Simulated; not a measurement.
# Dielectric response of CeO2 (110) films, part 2 of 5

Aim: the electronic and static ε of fluorite CeO2 (110) from films of several thicknesses in a field.

Plane-wave DFT, PBE, built-in PAW (the session's first sound run).

So far, ionisation energy, upper face (eV): step 2 (relaxation, 12 atoms, units 4) 4.98.

### Step 3. Single point, 12 atoms, units 4, field 0.1 V/Å

A sawtooth potential applies the field, turning back in the middle of the vacuum. With the dipole correction the typed value is the field outside the slab. The induced dipole is small, so the SCF threshold is tight.

input.yaml reads:

```yaml
crystal:
  lattice:
    - [3.82544769, 0.0, 0.0]
    - [0.0, 5.41, 0.0]
    - [0.0, 0.0, 23.7381715293]
  atoms:
    - { symbol: Ce, position: [0.5, 0.5, 0.3847588982] }
    - { symbol: O, position: [0.0, 0.7387185348, 0.3779847558] }
    - { symbol: O, position: [0.0, 0.2612814652, 0.3779847558] }
    - { symbol: Ce, position: [0.0, 0.0, 0.4533558533] }
    - { symbol: O, position: [0.5, 0.2509766715, 0.4589250416] }
    - { symbol: O, position: [0.5, 0.7490233285, 0.4589250416] }
    - { symbol: Ce, position: [0.5, 0.5, 0.5466441333] }
    - { symbol: O, position: [0.0, 0.7509767298, 0.5410749623] }
    - { symbol: O, position: [0.0, 0.2490232702, 0.5410749623] }
    - { symbol: Ce, position: [0.0, 0.0, 0.6152411022] }
    - { symbol: O, position: [0.5, 0.2387184625, 0.6220152468] }
    - { symbol: O, position: [0.5, 0.7612815375, 0.6220152468] }
kpoints:
  mp_grid: { grid: [8, 6, 1] }
hamiltonian:
  xc: pbe
scf:
  occupations: { method: fixed }
  convergence: { dr2_threshold: 1.0e-10 }
efield:
  axis: 3
  dipole_correction: true
  ramp_position: 0.97
  ramp_width: 0.06
  amplitude: 0.1
output:
  write_potential: true
  write_density: true
  volumetric_format: npy
```

Run with:

```bash
$ dft run input.yaml --threads 4 --pin off --max-ram 12288MiB --backend cpu --events-out ev --progress --plain --runs-dir out
```

Numbers of over 12 decimals in the logs are rounded to 6 here.

What it wrote:

```text
[...]
Crystal: 12 atoms, lattice volume = 491.277 Å³
Basis set: ecut = 420 eV, 9577 PW (Γ)
Bands: 60, of which v1, the nominal top of the filled ones, is band 48 counted from 1 (47 counted from 0)
Symmetry: 4 space group operations
k-points: 20 of 48
[...]
SCF iter   1: F=—  HF=-30884.799998 eV  |F-HF|=—  |Δ(HF+E_count)|=         —  Δρ=1.28e-1  dr2=9.66e1  ethr=3.10e-3  p=0.102 e·Å  D=3.76e-2 V/Å  ΔV_dip=-0.89 eV  dr2_dipole=1.63e-3  V_vac-E_F(+/−)=13.50/12.23 eV  ⟨swp⟩=7.0  Hψ=5525  notcnv=0  defer=161
[...]
SCF iter  23: F=-30860.806230 eV  HF=-30860.806230 eV  |F-HF|=2.55e-11  |Δ(HF+E_count)|=  2.55e-11  Δρ=9.74e-8  dr2=4.16e-11  ethr=1.00e-12  p=0.079 e·Å  D=2.92e-2 V/Å  ΔV_dip=-0.69 eV  dr2_dipole=2.80e-12  V_vac-E_F(+/−)=5.65/4.18 eV  ⟨swp⟩=22.9  Hψ=8865  notcnv=0
SCF 1 converged in 23 iterations: F = -30860.806230 eV  dr2 = 4.16e-11
[...]
SCF converged after 23 iterations
[...]
Free energy (F): -30860.806230 eV
[...]
Internal energy: -30860.806230 eV  (E = F + TS)
E sigma→0 (E₀):  -30860.806230 eV
Fermi energy:    0.346283 eV
Dipole field:    D = 0.029162 V/Å  (p = 0.079173 e·Å, saw-weighted, corrected)
Work function:   not extracted (applied field tilts the vacuum); planar V_es + V_field profile in the machine report
[...]
--- Band table (eV; the first three rows and the last of 20) ---
  k-point 0: bands = [... 44 lower, -0.4182, -0.1366, -0.0127, 0.0722, 1.9520, 1.9848, 2.0100, 2.0377, ... 8 higher]
  k-point 1: bands = [... 44 lower, -0.3807, -0.2276, -0.1366, -0.0434, 1.9524, 1.9950, 1.9995, 2.0449, ... 8 higher]
  k-point 2: bands = [... 44 lower, -0.3700, -0.2865, -0.2538, -0.1357, 1.9448, 1.9695, 2.0217, 2.0616, ... 8 higher]
  k-point 19: bands = [... 44 lower, -0.4429, -0.4018, -0.4014, -0.3707, 1.9252, 1.9570, 1.9756, 2.0282, ... 8 higher]
```

Wall time 49 s (4 threads of Arm Neoverse V1, shared host); peak memory 1.3 GiB; 3.2 min of CPU time.

This step gave:

```yaml
gap_on_the_k_mesh: 1.579 eV
dipole_along_the_normal: 0.07917 e·Å
```

The dipole is 0.0792 e·Å, and the gap on the mesh 1.579 eV.

### Step 4. Single point, 12 atoms, units 4, field -0.1 V/Å

input.yaml, as its differences from that of step 3:

```diff
@@ -30,3 +30,3 @@
   ramp_width: 0.06
-  amplitude: 0.1
+  amplitude: -0.1
 output:
```

What it wrote:

```text
[...]
Crystal: 12 atoms, lattice volume = 491.277 Å³
Basis set: ecut = 420 eV, 9577 PW (Γ)
Bands: 60, of which v1, the nominal top of the filled ones, is band 48 counted from 1 (47 counted from 0)
Symmetry: 4 space group operations
k-points: 20 of 48
[...]
k-point 0: bands = [... 44 lower, -0.4182, -0.1366, -0.0127, 0.0722, 1.9520, 1.9848, 2.0100, 2.0377, ... 8 higher]
  k-point 1: bands = [... 44 lower, -0.3807, -0.2276, -0.1366, -0.0434, 1.9524, 1.9950, 1.9995, 2.0449, ... 8 higher]
  k-point 2: bands = [... 44 lower, -0.3700, -0.2865, -0.2538, -0.1357, 1.9448, 1.9695, 2.0217, 2.0616, ... 8 higher]
  k-point 19: bands = [... 44 lower, -0.4429, -0.4018, -0.4014, -0.3707, 1.9252, 1.9570, 1.9756, 2.0282, ... 8 higher]
[key lines of the parts left out:]
SCF converged after 23 iterations
Free energy (F): -30860.806230 eV
Fermi energy:    0.346284 eV
Dipole field:    D = -0.029163 V/Å  (p = -0.079178 e·Å, saw-weighted, corrected)
```

Elapsed: 48 s, on 4 threads; peak memory 1.3 GiB; 3.1 min of CPU time.

The dipole is -0.0792 e·Å, and the gap on the mesh 1.579 eV.

### Step 5. Response with the atoms held, 12 atoms, units 4

This step: plane-wave DFT, PBE, built-in PAW; response to a field along the normal, atoms held.

The two fields give this film's response with the atoms held: the electronic part.

This step gave:

| Property | Result |
| --- | --- |
| equivalent conductor thickness p/(ε₀AE) | 6.923 Å |
| distance between the outer atoms | 5.793 Å |
| thickness | 7.651 Å |

Local field over the applied field, running mean. From the potentials at -0.1 and 0.1 V/Å; running mean over 1.913 Å, taken twice. The local field over applied field by z:

```tsv
z (Å)	local field over applied field
5	0.996
6	0.970
7	0.840
8	0.542
9	0.242
10	0.124
11	0.137
12	0.153
13	0.129
14	0.137
15	0.307
16	0.632
17	0.890
18	0.982
19	0.998
```

The induced electron density oscillates, so the rows of the table below give means over windows of 1 Å about each position, cut where the curve ends. Its maxima inside the range that stand out by 2 % of the span (Å: e/Å³ per V/Å): 8.2: 0.00362, 9.1: 0.00168, 10.2: 4.7e-4, 11.1: -2.8e-4, 12.3: 9.0e-4, 12.9: 5.2e-4, 14.1: 7.4e-4, 15.0: -8.1e-4. Its minima: 8.8: 8.1e-4, 9.6: -7.4e-4, 10.8: -5.2e-4, 11.4: -9.0e-4, 12.6: 2.8e-4, 13.5: -4.7e-4, 14.7: -0.00168, 15.6: -0.00362.

Electrons, planar mean, per unit field. Table of induced electron density by z; means over each step:

```tsv
z (Å)	induced electron density (e/Å³ per V/Å)
5	1.6e-5
6	1.4e-4
7	9.2e-4
8	0.00295
9	0.00107
10	-9.6e-5
11	-4.4e-4
12	2.0e-4
13	1.6e-4
14	1.1e-4
15	-0.00178
16	-0.00258
17	-5.8e-4
18	-8.1e-5
19	-9.0e-6
```

By hand: between -0.1 and 0.1 V/Å the dipole changes by 0.1584 e·Å, a slope of 0.7918 e·Å²/V. A perfect conductor of thickness t has p = ε₀AEt, so t = 180.95 × 0.7918 / 20.696 = 6.92 Å (e/ε₀ = 180.95 V·Å, A in Å²).

The induced dipole is that of a conductor 6.92 Å thick.

### Step 6. Relaxing in the field, 12 atoms, field 0.05 V/Å

This step: plane-wave DFT, PBE, built-in PAW.

Now the atoms may follow the field. A weak field makes forces of meV/Å to tens of meV/Å, so the force tolerance is set well below the usual one.

input.yaml, as its differences from that of step 4:

```diff
@@ -30,3 +30,6 @@
   ramp_width: 0.06
-  amplitude: -0.1
+  amplitude: 0.05
+relax:
+  f_tol: 0.0006
+  max_steps: 70
 output:
```

What it wrote:

```text
[...]
Crystal: 12 atoms, lattice volume = 491.277 Å³
Basis set: ecut = 420 eV, 9577 PW (Γ), exchange–correlation on 54×80×320 points (8 copies of the dense FFT grid, shifted against one another)
Bands: 60, of which v1, the nominal top of the filled ones, is band 48 counted from 1 (47 counted from 0)
Symmetry: 4 space group operations
k-points: 20 of 48
[...]
SCF iter   1: F=—  HF=-30884.796153 eV  |F-HF|=—  |Δ(HF+E_count)|=         —  Δρ=1.28e-1  dr2=9.66e1  ethr=3.10e-3  p=0.051 e·Å  D=1.88e-2 V/Å  ΔV_dip=-0.45 eV  dr2_dipole=4.04e-4  V_vac-E_F(+/−)=13.20/12.56 eV  ⟨swp⟩=7.0  Hψ=5504  notcnv=0  defer=159
[...]
SCF iter  24: F=-30860.803038 eV  HF=-30860.803038 eV  |F-HF|=1.24e-10  |Δ(HF+E_count)|=  1.49e-10  Δρ=7.86e-8  dr2=3.34e-11  ethr=1.00e-12  p=0.040 e·Å  D=1.46e-2 V/Å  ΔV_dip=-0.35 eV  dr2_dipole=3.11e-13  V_vac-E_F(+/−)=5.32/4.58 eV  ⟨swp⟩=8.2  Hψ=7130  notcnv=0
SCF 1 converged in 24 iterations: F = -30860.803038 eV  dr2 = 3.34e-11
[...]
relax step   1: F+E_penalty+E_count = -30860.80303770 eV  Δ(F+E_penalty+E_count) = +0.000e0 eV  max|allowed force component| = 4.089e-2 eV/Å  Δτ_max = 0.0000 Å  (24 SCF iters, accepted)
[...]
SCF iter  13: F=-30860.803031 eV  HF=-30860.803031 eV  |F-HF|=7.28e-12  |Δ(HF+E_count)|=  3.57e-10  Δρ=1.47e-7  dr2=9.18e-11  ethr=1.00e-12  p=0.050 e·Å  D=1.86e-2 V/Å  ΔV_dip=-0.44 eV  dr2_dipole=2.03e-15  V_vac-E_F(+/−)=5.28/4.64 eV  ⟨swp⟩=6.5  Hψ=7669  notcnv=0
SCF 2 converged in 13 iterations: F = -30860.803031 eV  dr2 = 9.18e-11
[...]
relax step   2: F+E_penalty+E_count = -30860.80303122 eV  Δ(F+E_penalty+E_count) = +6.473e-6 eV  max|allowed force component| = 4.245e-2 eV/Å  Δτ_max = 0.0031 Å  (13 SCF iters, rejected (line search))
SCF iter   1: F=—  HF=-30860.803642 eV  |F-HF|=—  |Δ(HF+E_count)|=         —  Δρ=1.27e-4  dr2=1.86e-4  ethr=3.39e-6  p=0.050 e·Å  D=1.86e-2 V/Å  ΔV_dip=-0.44 eV  dr2_dipole=8.56e-5  V_vac-E_F(+/−)=5.28/4.64 eV  ⟨swp⟩=3.0  Hψ=1986  notcnv=0  defer=180
[...]
SCF iter  13: F=-30860.803177 eV  HF=-30860.803177 eV  |F-HF|=1.16e-10  |Δ(HF+E_count)|=  4.73e-11  Δρ=6.44e-8  dr2=2.22e-11  ethr=1.00e-12  p=0.045 e·Å  D=1.67e-2 V/Å  ΔV_dip=-0.40 eV  dr2_dipole=1.78e-15  V_vac-E_F(+/−)=5.31/4.62 eV  ⟨swp⟩=7.0  Hψ=7111  notcnv=0
SCF 3 converged in 13 iterations: F = -30860.803177 eV  dr2 = 2.22e-11
relax step   3: F+E_penalty+E_count = -30860.80317733 eV  Δ(F+E_penalty+E_count) = -1.396e-4 eV  max|allowed force component| = 1.517e-3 eV/Å  Δτ_max = 0.0013 Å  (13 SCF iters, accepted)
SCF iter   1: F=—  HF=-30860.803178 eV  |F-HF|=—  |Δ(HF+E_count)|=         —  Δρ=9.26e-6  dr2=1.02e-6  ethr=7.04e-9  p=0.045 e·Å  D=1.67e-2 V/Å  ΔV_dip=-0.40 eV  dr2_dipole=1.02e-7  V_vac-E_F(+/−)=5.31/4.62 eV  ⟨swp⟩=3.5  Hψ=3374  notcnv=0  defer=74
[...]
SCF iter   9: F=-30860.803178 eV  HF=-30860.803178 eV  |F-HF|=0.00e0  |Δ(HF+E_count)|=  2.18e-11  Δρ=6.74e-8  dr2=2.25e-11  ethr=1.00e-12  p=0.045 e·Å  D=1.66e-2 V/Å  ΔV_dip=-0.40 eV  dr2_dipole=2.21e-13  V_vac-E_F(+/−)=5.31/4.62 eV  ⟨swp⟩=7.0  Hψ=7436  notcnv=0
SCF 4 converged in 9 iterations: F = -30860.803178 eV  dr2 = 2.25e-11
relax step   4: F+E_penalty+E_count = -30860.80317764 eV  Δ(F+E_penalty+E_count) = -3.030e-7 eV  max|allowed force component| = 5.941e-4 eV/Å  Δτ_max = 0.0001 Å  (9 SCF iters, accepted)
NSCF: frozen V_eff on 20 k-points
the search or the solves at the SCF's close seem to have found levels that the self-consistency loop had missed (the run counts 1). By its estimate they hold under 1e-12 electrons; where the run keeps them, the occupations were computed again with them
[...]
SCF converged after 9 iterations
[...]
Free energy (F): -30860.803178 eV
[...]
Internal energy: -30860.803178 eV  (E = F + TS)
E sigma→0 (E₀):  -30860.803178 eV
Fermi energy:    0.316312 eV
Dipole field:    D = 0.016644 V/Å  (p = 0.045187 e·Å, saw-weighted, corrected)
Work function:   not extracted (applied field tilts the vacuum); planar V_es + V_field profile in the machine report
[...]
--- Forces (eV/Å), atoms counted from 1 ---
  atom   1  Ce    -0.00000000     0.00000000    -0.00045029
  atom   2  O     -0.00000000    -0.00008598    -0.00001554
  atom   3  O      0.00000000     0.00008598    -0.00001554
  atom   4  Ce     0.00000000     0.00000000     0.00059424
  atom   5  O     -0.00000000     0.00011525    -0.00004479
  atom   6  O      0.00000000    -0.00011525    -0.00004479
  atom   7  Ce     0.00000000     0.00000000     0.00047752
  atom   8  O     -0.00000000    -0.00017038    -0.00008763
  atom   9  O      0.00000000     0.00017038    -0.00008763
  atom  10  Ce    -0.00000000     0.00000000    -0.00035097
  atom  11  O     -0.00000000     0.00005950     0.00001348
  atom  12  O      0.00000000    -0.00005950     0.00001348
  max |Σ_I F_I| component: 1.54e-6 eV/Å
--- Band table (eV; the first three rows and the last of 20) ---
  k-point 0: bands = [... 44 lower, -0.4150, -0.1389, 0.0040, 0.0555, 1.9638, 1.9898, 1.9997, 2.0471, ... 8 higher]
  k-point 1: bands = [... 44 lower, -0.3743, -0.2316, -0.1279, -0.0538, 1.9618, 1.9948, 2.0008, 2.0529, ... 8 higher]
  k-point 2: bands = [... 44 lower, -0.3553, -0.3012, -0.2483, -0.1412, 1.9528, 1.9675, 2.0306, 2.0687, ... 8 higher]
  k-point 19: bands = [... 44 lower, -0.4342, -0.4278, -0.3886, -0.3847, 1.9414, 1.9461, 2.0001, 2.0035, ... 8 higher]
--- Relaxed structure (4 steps of the walk, 3 accepted, 0 SCFs on fresh bases) ---
  F+E_penalty+E_count = -30860.80317764 eV   max|allowed force component| = 5.941e-4 eV/Å
  atoms:
    - { symbol: Ce, position: [0.500000, 0.500000, 0.384817] }
    - { symbol: O, position: [0, 0.738752, 0.377943] }
    - { symbol: O, position: [0, 0.261248, 0.377943] }
    - { symbol: Ce, position: [0, 0, 0.453398] }
    - { symbol: O, position: [0.500000, 0.250932, 0.458918] }
    - { symbol: O, position: [0.500000, 0.749068, 0.458918] }
    - { symbol: Ce, position: [0.500000, 0.500000, 0.546687] }
    - { symbol: O, position: [0, 0.751019, 0.541066] }
    - { symbol: O, position: [0, 0.248981, 0.541066] }
    - { symbol: Ce, position: [0, 0, 0.615299] }
    - { symbol: O, position: [0.500000, 0.238683, 0.621973] }
    - { symbol: O, position: [0.500000, 0.761317, 0.621973] }
```

It took 1.7 min on 4 threads; peak memory 1.2 GiB; 6.6 min of CPU time.

No atom moved by 0.005 Å in the relaxation.

This step gave:

```
gap on the k-mesh       : 1.625 eV
dipole along the normal : 0.04519 e·Å
```

The relaxation took 4 steps and lowered the energy by 1.4e-4 eV; the largest force on the free atoms ends at 5.9e-4 eV/Å.

The dipole is 0.0452 e·Å, and the gap on the mesh 1.625 eV.

### Step 7. Field on, atoms free, 12 atoms, field -0.05 V/Å

The opposite sign, again from the field-free geometry; the difference of the two cancels what relaxes without a field.

input.yaml, as its differences from that of step 6:

```diff
@@ -30,3 +30,3 @@
   ramp_width: 0.06
-  amplitude: 0.05
+  amplitude: -0.05
 relax:
```

What it wrote:

```text
[...]
Crystal: 12 atoms, lattice volume = 491.277 Å³
Basis set: ecut = 420 eV, 9577 PW (Γ), exchange–correlation on 54×80×320 points (8 copies of the dense FFT grid, shifted against one another)
Bands: 60, of which v1, the nominal top of the filled ones, is band 48 counted from 1 (47 counted from 0)
Symmetry: 4 space group operations
k-points: 20 of 48
[...]
- { symbol: O, position: [0.500000, 0.251019, 0.458934] }
    - { symbol: O, position: [0.500000, 0.748981, 0.458934] }
    - { symbol: Ce, position: [0.500000, 0.500000, 0.546602] }
    - { symbol: O, position: [0, 0.750932, 0.541082] }
    - { symbol: O, position: [0, 0.249068, 0.541082] }
    - { symbol: Ce, position: [0, 0, 0.615183] }
    - { symbol: O, position: [0.500000, 0.238752, 0.622057] }
    - { symbol: O, position: [0.500000, 0.761248, 0.622057] }
[key lines of the parts left out:]
SCF converged after 9 iterations
Free energy (F): -30860.803178 eV
Fermi energy:    0.316312 eV
Dipole field:    D = -0.016644 V/Å  (p = -0.045187 e·Å, saw-weighted, corrected)
```

Elapsed: 1.7 min, on 4 threads; peak memory 1.2 GiB; 6.7 min of CPU time.

Hardly anything moved in the relaxation; the energy changed by under 0.2 meV an atom.

The relaxation took 4 steps and lowered the energy by 1.4e-4 eV; the largest force on the free atoms ends at 5.9e-4 eV/Å.

The dipole is -0.0452 e·Å, and the gap on the mesh 1.625 eV.

### Step 8. Response with the atoms relaxed, 12 atoms, units 4

This step: plane-wave DFT, PBE, built-in PAW; response to a field along the normal, atoms relaxed.

The two relaxed runs give the static response.

This step gave:

| Property | Result |
| --- | --- |
| equivalent conductor thickness p/(ε₀AE) | 7.902 Å |

Local field over the applied field, running mean. From the potentials at -0.05 and 0.05 V/Å; running mean over 1.913 Å, taken twice. Local field over applied field against z:

```tsv
z (Å)	local field over applied field
5	0.996
6	0.973
7	0.835
8	0.482
9	0.0930
10	-0.0585
11	0.0474
12	0.136
13	0.00809
14	-0.0634
15	0.180
16	0.600
17	0.891
18	0.984
19	0.998
```

The induced dipole is that of a conductor 7.90 Å thick.

### Step 9. Relaxation, 18 atoms, units 6

This step: plane-wave DFT, PBE, built-in PAW.

System of this step: CeO2 (110), 6 units. The cell holds 18 atoms: 6 Ce and 12 O. Its edges and angles: a = 3.825 Å, b = 5.410 Å, c = 27.564 Å, α = 90.0°, β = 90.0°, γ = 90.0°. It derives from CeO2 (fluorite CeO2). Vacuum lies along c.

The next thickness, treated alike, so that differences show the interior and the faces cancel.

input.yaml reads:

```yaml
crystal:
  lattice:
    - [3.82544769, 0.0, 0.0]
    - [0.0, 5.41, 0.0]
    - [0.0, 0.0, 27.5636192155]
  atoms:
    - { symbol: Ce, position: [0.5, 0.5, 0.3265173535] }
    - { symbol: O, position: [0.0, 0.75, 0.3265173535] }
    - { symbol: O, position: [0.0, 0.25, 0.3265173535] }
    - { symbol: Ce, position: [0.0, 0.0, 0.3959104121] }
    - { symbol: O, position: [0.5, 0.25, 0.3959104121] }
    - { symbol: O, position: [0.5, 0.75, 0.3959104121] }
    - { symbol: Ce, position: [0.5, 0.5, 0.4653034707] }
    - { symbol: O, position: [0.0, 0.75, 0.4653034707] }
    - { symbol: O, position: [0.0, 0.25, 0.4653034707] }
    - { symbol: Ce, position: [0.0, 0.0, 0.5346965293] }
    - { symbol: O, position: [0.5, 0.25, 0.5346965293] }
    - { symbol: O, position: [0.5, 0.75, 0.5346965293] }
    - { symbol: Ce, position: [0.5, 0.5, 0.6040895879] }
    - { symbol: O, position: [0.0, 0.75, 0.6040895879] }
    - { symbol: O, position: [0.0, 0.25, 0.6040895879] }
    - { symbol: Ce, position: [0.0, 0.0, 0.6734826465] }
    - { symbol: O, position: [0.5, 0.25, 0.6734826465] }
    - { symbol: O, position: [0.5, 0.75, 0.6734826465] }
kpoints:
  mp_grid: { grid: [8, 6, 1] }
hamiltonian:
  xc: pbe
scf:
  occupations: { method: fixed }
  convergence: { dr2_threshold: 1.0e-09 }
efield:
  axis: 3
  dipole_correction: true
  ramp_position: 0.97
  ramp_width: 0.06
relax:
  f_tol: 0.003
  max_steps: 100
output:
  eigenvalues: true
  write_potential: true
  write_density: true
  volumetric_format: npy
  elf: true
```

What it wrote:

```text
[...]
Crystal: 18 atoms, lattice volume = 570.448 Å³
Basis set: ecut = 420 eV, 11127 PW (Γ), exchange–correlation on 54×80×384 points (8 copies of the dense FFT grid, shifted against one another)
Bands: 90, of which v1, the nominal top of the filled ones, is band 72 counted from 1 (71 counted from 0)
Symmetry: 4 space group operations
k-points: 20 of 48
[...]
- { symbol: Ce, position: [0.500000, 0.5, 0.609867] }
    - { symbol: O, position: [-9.993055322979819e-19, 0.751555, 0.606283] }
    - { symbol: O, position: [-7.552207000215291e-19, 0.248445, 0.606283] }
    - { symbol: Ce, position: [1.1326571920633107e-18, -1.402849391386054e-19, 0.670651] }
    - { symbol: O, position: [0.500000, 0.238475, 0.675794] }
    - { symbol: O, position: [0.500000, 0.761525, 0.675794] }
[key lines of the parts left out:]
SCF converged after 9 iterations
Free energy (F): -46292.378538 eV
Fermi energy:    1.941955 eV
Dipole field:    D = 0.000000 V/Å  (p = 0.000001 e·Å, saw-weighted, corrected)
Work function:   Φ+ = 4.8872 eV   Φ− = 4.8872 eV
```

It took 7 min on 4 threads; peak memory 1.8 GiB.

The steps of the relaxation:

```tsv
step	energy less that of the first step (eV)	largest force component (eV/Å)
1	0.0000	2.0075
2	0.0628	2.1273
3	-0.5149	0.6263
4	-0.5577	0.2503
5	-0.5704	0.0449
6	-0.5710	0.0086
7	-0.5710	0.0009
```

Relaxation step 2 was tried and not accepted.

The run keeps the 4 symmetry operations that it works with, so distortions that break them were not tested.

The atoms that moved most (Å):

```tsv
atom	dx	dy	dz	length
Ce13	0.000	0.000	0.159	0.159
Ce4	0.000	0.000	-0.159	0.159
O3	0.000	0.062	-0.064	0.089
O2	0.000	-0.062	-0.064	0.089
O17	0.000	-0.062	0.064	0.089
O18	0.000	0.062	0.064	0.089
Ce16	0.000	0.000	-0.078	0.078
Ce1	0.000	0.000	0.078	0.078
```

The relaxation took 7 steps and lowered the energy by 0.57 eV; the largest force on the free atoms ends at 8.6e-4 eV/Å.

The gap is 1.57 eV, with the valence edge 4.89 eV and the conduction edge 3.32 eV under the upper vacuum level.

(Continued in part 3 of 5.)

[Logs are printed without paths, hosts, clocks, repeated set-up lines and the standing remarks that a program may print on its own settings, such as how far it seeks lower states.]

[Hosts, paths, dates, database ids (printed as entryN), source tags and the programs' standing remarks are cut or masked in the printed files.]

[Maps of the electrostatic potential energy from the program leave out the sawtooth potential of an applied field or a dipole correction, so their vacuum need not be flat; planar profiles and work functions include it.]
